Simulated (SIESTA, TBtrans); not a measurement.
# Green-function transport: 11 atomic layers of Ge(001) between NiSi2(001) leads (relaxed at zero bias, lead layers held)

A study of how the conductance of 11 atomic layers of Ge(001) between NiSi2(001) leads (relaxed at zero bias, lead layers held) changes with the level of theory. The current runs along the third cell vector; the first and last atoms are layers of the leads.

Program: SIESTA 5.4.2 and TBtrans 5.4.2. Level of theory: PBE, numerical atomic orbitals (DZP), PseudoDojo norm-conserving files converted to PSML; other levels are named step by step, in the first sound run; inputs show where later runs differ. Results are calculated unless marked as measured.

**1. The structure**

The cell holds 49 atoms: 12 Ni, 26 Si and 11 Ge. Cell: a = 3.847 Å, b = 3.847 Å, c = 50.680 Å, α = 90.0°, β = 90.0°, γ = 90.0°. Regions: left electrode layer, 12 atoms (4 Ni and 8 Si); scattering region, 25 atoms (4 Ni, 10 Si and 11 Ge); right electrode layer, 12 atoms (4 Ni and 8 Si). The structure's axis is c.

**2. Relaxing the channel**

The cell was put together by a script, and a conductance hangs on how the channel binds, so the channel relaxes first, in a cell of fixed length. The input lists the atoms that are held; the electrode layers are among them, since they must match the electrode run.

Input file RELAX.fdf:

```
SystemLabel RELAX
NumberOfAtoms 49
NumberOfSpecies 3
%block ChemicalSpeciesLabel
  1 28 Ni
  2 14 Si
  3 32 Ge
%endblock ChemicalSpeciesLabel
LatticeConstant 1.0 Ang
%block LatticeVectors
  3.846661 0.000000 0.000000
  0.000000 3.846661 0.000000
  0.000000 0.000000 50.680000
%endblock LatticeVectors
AtomicCoordinatesFormat Ang
%block AtomicCoordinatesAndAtomicSpecies
  0.000000 0.000000 0.680000 1
  1.923330 0.000000 2.040000 2
  0.000000 1.923330 2.040000 2
  1.923330 1.923330 3.400000 1
  1.923330 0.000000 4.760000 2
  0.000000 1.923330 4.760000 2
  0.000000 0.000000 6.120000 1
  1.923330 0.000000 7.480000 2
  0.000000 1.923330 7.480000 2
  1.923330 1.923330 8.840000 1
  1.923330 0.000000 10.200000 2
  0.000000 1.923330 10.200000 2
  0.000000 0.000000 11.560000 1
  1.923330 0.000000 12.920000 2
  0.000000 1.923330 12.920000 2
  1.923330 1.923330 14.280000 1
  1.923330 0.000000 15.640000 2
  0.000000 1.923330 15.640000 2
  0.000000 0.000000 17.100000 3
  1.923330 0.000000 18.612000 3
  1.923330 1.923330 20.124000 3
  0.000000 1.923330 21.636000 3
  0.000000 0.000000 23.148000 3
  1.923330 0.000000 24.660000 3
  1.923330 1.923330 26.172000 3
  0.000000 1.923330 27.684000 3
  0.000000 0.000000 29.196000 3
  1.923330 0.000000 30.708000 3
  1.923330 1.923330 32.220000 3
  1.923330 0.000000 33.680000 2
  0.000000 1.923330 33.680000 2
  0.000000 0.000000 35.040000 1
  1.923330 0.000000 36.400000 2
  0.000000 1.923330 36.400000 2
  1.923330 1.923330 37.760000 1
  1.923330 0.000000 39.120000 2
  0.000000 1.923330 39.120000 2
  0.000000 0.000000 40.480000 1
  1.923330 0.000000 41.840000 2
  0.000000 1.923330 41.840000 2
  1.923330 1.923330 43.200000 1
  1.923330 0.000000 44.560000 2
  0.000000 1.923330 44.560000 2
  0.000000 0.000000 45.920000 1
  1.923330 0.000000 47.280000 2
  0.000000 1.923330 47.280000 2
  1.923330 1.923330 48.640000 1
  1.923330 0.000000 50.000000 2
  0.000000 1.923330 50.000000 2
%endblock AtomicCoordinatesAndAtomicSpecies
XC.Functional GGA
XC.Authors PBE
PAO.BasisSize DZP
PAO.EnergyShift 0.01 Ry
PAO.SplitNorm 0.15
Mesh.Cutoff 200 Ry
ElectronicTemperature 1200 K
Spin non-polarized
MaxSCFIterations 100
SCF.MustConverge false
SCF.DM.Tolerance 0.001
SCF.H.Tolerance 0.01 eV
SCF.Mixer.Method Pulay
SCF.Mixer.Weight 0.1
SCF.Mixer.History 8
WriteMullikenPop 1
%block kgrid.MonkhorstPack
  3 0 0 0.0
  0 3 0 0.0
  0 0 1 0.0
%endblock kgrid.MonkhorstPack
MD.TypeOfRun Broyden
MD.Steps 14
MD.MaxForceTol 0.1 eV/Ang
MD.MaxDispl 0.15 Ang
Geometry.Must.Converge false
WriteForces true
WriteMDXmol true
%block Geometry.Constraints
  atom [1 -- 12]
  atom [38 -- 49]
%endblock Geometry.Constraints
```

On the command line:

```sh
$ OMP_NUM_THREADS=1 mpirun -n 4 siesta RELAX.fdf > relax.out
```

Log:

```text
[set-up: chosen lines alone; mixer, timer, moment and ruler lines and repeats of a warning are left out throughout]
                           *  WELCOME TO SIESTA  *
reinit: Reading from file RELAX.fdf
reinit: System Label: RELAX
Semicore shell(s) with  8 electrons included in the valence for Ni
Semicore shell(s) with 10 electrons included in the valence for Ge
%block PAO.Basis                 # Define Basis set
# WARNING: This information might be incomplete!
Ni                    5                    # Species label, number of l-shells
 n=3   0   1                         # n, l, Nzeta
   2.208
   1.000
 n=4   0   2                         # n, l, Nzeta
   6.167      4.453
   1.000      1.000
 n=3   1   1                         # n, l, Nzeta
   2.442
   1.000
 n=4   1   1                         # n, l, Nzeta
   6.167
   1.000
 n=3   2   2                         # n, l, Nzeta
   3.774      2.322
   1.000      1.000
Si                    2                    # Species label, number of l-shells
 n=3   0   2                         # n, l, Nzeta
   5.392      3.847
   1.000      1.000
 n=3   1   2 P   1                   # n, l, Nzeta, Polarization, NzetaPol
   6.844      4.952
   1.000      1.000
Ge                    4                    # Species label, number of l-shells
 n=4   0   2                         # n, l, Nzeta
   5.264      3.748
   1.000      1.000
 n=4   1   2                         # n, l, Nzeta
   6.996      5.083
   1.000      1.000
 n=3   2   1                         # n, l, Nzeta
   2.782
   1.000
 n=4   2   1                         # n, l, Nzeta
   6.996
   1.000
%endblock PAO.Basis
siesta: System type = bulk
initatomlists: Number of atoms, orbitals, and projectors:     49   764   882
redata: Spin configuration                          = none
redata: Mesh Cutoff                                 =   200.0000 Ry
redata: Max. number of SCF Iter                     =      100
Total number of electrons:   474.000000
siesta: k-grid: Number of k-points = 5
  [ 1 -- 12 ]
  [ 38 -- 49 ]
                        Begin Broyden opt. move =      0
Attempting to read DM from file... Failed...
InitMesh: MESH = 36 x 36 x 432 = 559872
InitMesh: Mesh cutoff (required, used) =   200.000   200.815 Ry
[...]
iscf     Eharris(eV)        E_KS(eV)     FreeEng(eV)     dDmax    Ef(eV) dHmax(eV)
   scf:    1   -82419.583300   -83855.144652   -83855.499268  1.625342 -2.590957140.486119
   scf:    2   342880.799513    54725.930606    54725.183822  2.343361 -5.769117**********
   scf:    3   -81535.884943   -83438.881396   -83439.453091  2.744508 -3.818317141.268249
   scf:    4   -84486.829120   -84480.132688   -84480.615363  0.594137 -3.527707 13.480843
   scf:    5   -84453.728315   -84482.411644   -84482.908925  0.078476 -3.583661 14.295876
   scf:    6   -84493.005081   -84493.013099   -84493.453887  0.067943 -3.621271  6.513497
   scf:    7   -84462.488160   -84483.857970   -84484.309241  0.025852 -3.629448 26.851862
   scf:    8   -84493.950621   -84493.757510   -84494.197771  0.021686 -3.642155  4.101789
   scf:    9   -84494.289564   -84494.049022   -84494.489164  0.014442 -3.651575  2.567504
   scf:   10   -84494.441259   -84494.262909   -84494.702184  0.019216 -3.661536  1.216185
   scf:   11   -84494.407136   -84494.340450   -84494.779451  0.011951 -3.666418  1.054814
   scf:   12   -84494.400040   -84494.374980   -84494.813584  0.006438 -3.668494  0.863166
[... 128 or more further cycles, with the geometry moves between them ...]
   scf:    6   -84493.180073   -84494.176037   -84494.696935  0.061054 -3.667208  6.801857
   scf:    7   -84494.959729   -84494.628969   -84495.146160  0.003816 -3.667193  4.966120
   scf:    8   -84495.025873   -84494.859809   -84495.374775  0.002273 -3.666917  2.997661
   scf:    9   -84494.889767   -84494.875061   -84495.389904  0.000345 -3.667242  2.796273
   scf:   10   -84495.022176   -84494.967868   -84495.480814  0.002200 -3.669167  1.157930
   scf:   11   -84494.989212   -84494.986782   -84495.498411  0.001562 -3.670612  0.074669
   scf:   12   -84494.987169   -84494.986982   -84495.498474  0.000407 -3.670527  0.055225
   scf:   13   -84494.987174   -84494.987082   -84495.498518  0.000488 -3.670421  0.037501
   scf:   14   -84494.987215   -84494.987156   -84495.498543  0.000483 -3.670333  0.041291
   scf:   15   -84494.987390   -84494.987284   -84495.498580  0.000893 -3.670165  0.024164
   scf:   16   -84494.987251   -84494.987273   -84495.498583  0.000100 -3.670163  0.022257
   scf:   17   -84494.987314   -84494.987298   -84495.498594  0.000654 -3.670031  0.006465
SCF Convergence by DM+H criterion
max |DM_out - DM_in|         :     0.0006540410
max |H_out - H_in|      (eV) :     0.0064650194
SCF cycle converged after 17 iterations
[...]
siesta: E_KS(eV) =           -84494.9873
[...]
Max    0.089873    constrained
[...]
outcoor: Relaxed atomic coordinates (Ang):
[...]
siesta: Final energy (eV):
siesta:  Band Struct. =  -13008.686565
siesta:       Kinetic =   47039.419541
siesta:       Hartree =   33010.020867
siesta:         Edftu =       0.000000
siesta:       Eso     =       0.000000
siesta:    Ext. field =       0.000000
siesta:         Exch. =  -13814.443144
siesta:         Corr. =    -853.834818
siesta:     Bulk bias =       0.000000
siesta:   Exch.-corr. =  -14668.277962
siesta:  Ion-electron = -113255.210578
siesta:       Ion-ion =  -36620.939165
siesta:       Ekinion =       0.000000
siesta: D3 dispersion =       0.000000
siesta:         Total =  -84494.987298
siesta:         Fermi =      -3.670031
[...]
WARNING: BASIS_ENTHALPY and BASIS_HARRIS_ENTHALPY files are deprecated. They will be removed in future releases.
[...]
Job completed
Job completed
```

It took 13 min on 4 MPI ranks of Arm Neoverse V1, shared host; peak memory 1.3 GiB.

Step by step:

| step | energy less that of the first step (eV) |
| --- | --- |
| 1 | 0.0000 |
| 2 | -0.1841 |
| 3 | -0.3994 |
| 4 | -0.4638 |
| 5 | -0.4937 |
| 6 | -0.5193 |
| 7 | -0.5329 |

The atoms that moved most (Å):

| atom | dx | dy | dz | length |
| --- | --- | --- | --- | --- |
| Si17 | 0.000 | 0.000 | -0.222 | 0.222 |
| Si30 | 0.000 | 0.000 | 0.220 | 0.220 |
| Ge28 | 0.000 | 0.000 | -0.144 | 0.144 |
| Ge20 | 0.000 | 0.000 | 0.143 | 0.143 |
| Ge21 | 0.000 | 0.000 | 0.128 | 0.128 |
| Ge27 | 0.000 | 0.000 | -0.128 | 0.128 |
| Ge26 | 0.000 | 0.000 | -0.104 | 0.104 |
| Ge22 | 0.000 | 0.000 | 0.103 | 0.103 |

Numbers from this step:

```yaml
free_energy: -84495.4986 eV
fermi_energy: -3.670 eV
orbitals: 764
largest_force_component_on_a_free_atom: 0.08987 eV/Å
geometry_steps: 8
```

The path lists 7 of the run's 8 geometries; the energy of the last one is missing from the table. From the first geometry to the last the energy changes by -0.533 eV.

**3. Bulk run of the lead**

This step: PBE, numerical atomic orbitals (DZP), PseudoDojo norm-conserving files converted to PSML; periodic bulk run (SIESTA 5.4.2).

System of this step: principal layer of the lead. The cell holds 12 atoms: 4 Ni and 8 Si. Cell: a = 3.847 Å, b = 3.847 Å, c = 10.880 Å, α = 90.0°, β = 90.0°, γ = 90.0°. The structure's axis is c.

First the electrode alone: a periodic run of one principal layer, saved for the self-energies. Its Fermi level is the reference for all that follows.

Input file ELEC.fdf:

```
SystemLabel ELEC
NumberOfAtoms 12
NumberOfSpecies 3
%block ChemicalSpeciesLabel
  1 28 Ni
  2 14 Si
  3 32 Ge
%endblock ChemicalSpeciesLabel
LatticeConstant 1.0 Ang
%block LatticeVectors
  3.846661 0.000000 0.000000
  0.000000 3.846661 0.000000
  0.000000 0.000000 10.880000
%endblock LatticeVectors
AtomicCoordinatesFormat Ang
%block AtomicCoordinatesAndAtomicSpecies
  0.000000 0.000000 0.680000 1
  1.923330 0.000000 2.040000 2
  0.000000 1.923330 2.040000 2
  1.923330 1.923330 3.400000 1
  1.923330 0.000000 4.760000 2
  0.000000 1.923330 4.760000 2
  0.000000 0.000000 6.120000 1
  1.923330 0.000000 7.480000 2
  0.000000 1.923330 7.480000 2
  1.923330 1.923330 8.840000 1
  1.923330 0.000000 10.200000 2
  0.000000 1.923330 10.200000 2
%endblock AtomicCoordinatesAndAtomicSpecies
XC.Functional GGA
XC.Authors PBE
PAO.BasisSize DZP
PAO.EnergyShift 0.01 Ry
PAO.SplitNorm 0.15
Mesh.Cutoff 300 Ry
ElectronicTemperature 300 K
Spin non-polarized
MaxSCFIterations 200
SCF.MustConverge true
SCF.DM.Tolerance 0.0001
SCF.H.Tolerance 0.001 eV
SCF.Mixer.Method Pulay
SCF.Mixer.Weight 0.05
SCF.Mixer.History 10
WriteMullikenPop 1
%block kgrid.MonkhorstPack
  6 0 0 0.0
  0 6 0 0.0
  0 0 10 0.0
%endblock kgrid.MonkhorstPack
Diag.ParallelOverK true
TS.HS.Save true
TS.DE.Save true
```

On the command line:

```sh
$ OMP_NUM_THREADS=1 mpirun -n 4 siesta ELEC.fdf > periodic.lead.out
```

Log:

```text
[set-up: chosen lines alone; mixer, timer, moment and ruler lines and repeats of a warning are left out throughout]
                           *  WELCOME TO SIESTA  *
reinit: Reading from file ELEC.fdf
reinit: System Label: ELEC
Semicore shell(s) with  8 electrons included in the valence for Ni
Semicore shell(s) with 10 electrons included in the valence for Ge
%block PAO.Basis                 # Define Basis set
# WARNING: This information might be incomplete!
Ni                    5                    # Species label, number of l-shells
 n=3   0   1                         # n, l, Nzeta
   2.208
   1.000
 n=4   0   2                         # n, l, Nzeta
   6.167      4.453
   1.000      1.000
 n=3   1   1                         # n, l, Nzeta
   2.442
   1.000
 n=4   1   1                         # n, l, Nzeta
   6.167
   1.000
 n=3   2   2                         # n, l, Nzeta
   3.774      2.322
   1.000      1.000
Si                    2                    # Species label, number of l-shells
 n=3   0   2                         # n, l, Nzeta
   5.392      3.847
   1.000      1.000
 n=3   1   2 P   1                   # n, l, Nzeta, Polarization, NzetaPol
   6.844      4.952
   1.000      1.000
Ge                    4                    # Species label, number of l-shells
 n=4   0   2                         # n, l, Nzeta
   5.264      3.748
   1.000      1.000
 n=4   1   2                         # n, l, Nzeta
   6.996      5.083
   1.000      1.000
 n=3   2   1                         # n, l, Nzeta
   2.782
   1.000
 n=4   2   1                         # n, l, Nzeta
   6.996
   1.000
%endblock PAO.Basis
siesta: System type = bulk
initatomlists: Number of atoms, orbitals, and projectors:     12   180   216
redata: Spin configuration                          = none
redata: Mesh Cutoff                                 =   300.0000 Ry
redata: Max. number of SCF Iter                     =      200
Total number of electrons:   104.000000
siesta: k-grid: Number of k-points = 204
Attempting to read DM from file... Failed...
InitMesh: MESH = 48 x 48 x 120 = 276480
InitMesh: Mesh cutoff (required, used) =   300.000   336.207 Ry
[...]
iscf     Eharris(eV)        E_KS(eV)     FreeEng(eV)     dDmax    Ef(eV) dHmax(eV)
   scf:    1   -18777.183513   -19062.535487   -19062.541003  1.597905 -2.177075 38.068477
   scf:    2   -19205.392077   -19143.974505   -19143.979921  0.187295 -2.601278 21.899281
   scf:    3   -19191.070126   -19182.183376   -19182.193745  0.189200 -3.497025  2.023338
   scf:    4   -19178.293443   -19181.232548   -19181.239937  0.065159 -3.787341  3.479572
   scf:    5   -19182.729747   -19182.056577   -19182.064379  0.049859 -3.746356  2.400752
   scf:    6   -19182.173423   -19182.512414   -19182.521744  0.023427 -3.576687  0.840289
   scf:    7   -19182.588806   -19182.573654   -19182.582074  0.006071 -3.618702  0.049018
   scf:    8   -19182.571824   -19182.573442   -19182.581715  0.002244 -3.623916  0.091742
   scf:    9   -19182.574336   -19182.574044   -19182.582371  0.000520 -3.620293  0.026455
   scf:   10   -19182.573887   -19182.574038   -19182.582404  0.000353 -3.617942  0.018081
   scf:   11   -19182.574068   -19182.574054   -19182.582416  0.000074 -3.618247  0.013499
mix: Pulay -- inversion failed, > SVD [rank/size] 4 / 9
   scf:   12   -19182.574049   -19182.574051   -19182.582414  0.000011 -3.618196  0.014276
   scf:   13   -19182.574096   -19182.574080   -19182.582431  0.000100 -3.618898  0.000961
   scf:   14   -19182.574082   -19182.574081   -19182.582431  0.000007 -3.618950  0.000012
SCF Convergence by DM+H criterion
max |DM_out - DM_in|         :     0.0000073206
max |H_out - H_in|      (eV) :     0.0000118661
SCF cycle converged after 14 iterations
[...]
siesta: E_KS(eV) =           -19182.5741
[...]
Max    0.000005    constrained
[...]
siesta: Final energy (eV):
siesta:  Band Struct. =   -3127.168437
siesta:       Kinetic =    8947.798255
siesta:       Hartree =    7856.340555
siesta:         Edftu =       0.000000
siesta:       Eso     =       0.000000
siesta:    Ext. field =       0.000000
siesta:         Exch. =   -2513.966999
siesta:         Corr. =    -165.700561
siesta:     Bulk bias =       0.000000
siesta:   Exch.-corr. =   -2679.667560
siesta:  Ion-electron =  -25004.044324
siesta:       Ion-ion =   -8303.001007
siesta:       Ekinion =       0.000000
siesta: D3 dispersion =       0.000000
siesta:         Total =  -19182.574081
siesta:         Fermi =      -3.618950
[...]
WARNING: BASIS_ENTHALPY and BASIS_HARRIS_ENTHALPY files are deprecated. They will be removed in future releases.
[...]
Mulliken Atomic Populations:
Atom #   charge [q] valence [e]  Species
     1     0.341041   17.658959  Ni
     2    -0.170521    4.170521  Si
     3    -0.170521    4.170521  Si
     4     0.341041   17.658959  Ni
     5    -0.170521    4.170521  Si
     6    -0.170521    4.170521  Si
     7     0.341041   17.658959  Ni
     8    -0.170521    4.170521  Si
     9    -0.170521    4.170521  Si
    10     0.341041   17.658959  Ni
    11    -0.170521    4.170521  Si
    12    -0.170521    4.170521  Si
--------------------
 Total     0.000000
[...]
Job completed
Job completed
```

Elapsed: 43 s, on 4 MPI ranks; peak memory 1 GiB.

This step gave:

| Quantity | Value |
| --- | --- |
| free energy | -19182.5824 eV |
| Fermi energy | -3.619 eV |
| orbitals | 180 |
| largest coupling past the next principal layer | 0 eV |

SIESTA lists orbital radii in bohr. The longest on the lead's atoms, 6.84 bohr, is 3.62 Å, so two such orbitals overlap up to 7.24 Å; the nearest atoms of layers two apart are 12.39 Å apart. The projectors of the pseudopotentials let the Hamiltonian reach a little farther than the overlap.

The open system couples each principal layer to its neighbours alone. The stored Hamiltonian has no element past the next layer.

(Part 1 of 3 ends here.)

[Logs are printed without paths, hosts, clocks, repeated set-up lines and the standing remarks that a program may print on its own settings, such as how far it seeks lower states.]

[Hosts, paths, dates, database ids (printed as entryN), source tags and the programs' standing remarks are cut or masked in the printed files.]

[The hand estimate by Mott's formula is printed only where it lies within 25 % of the full integral.]
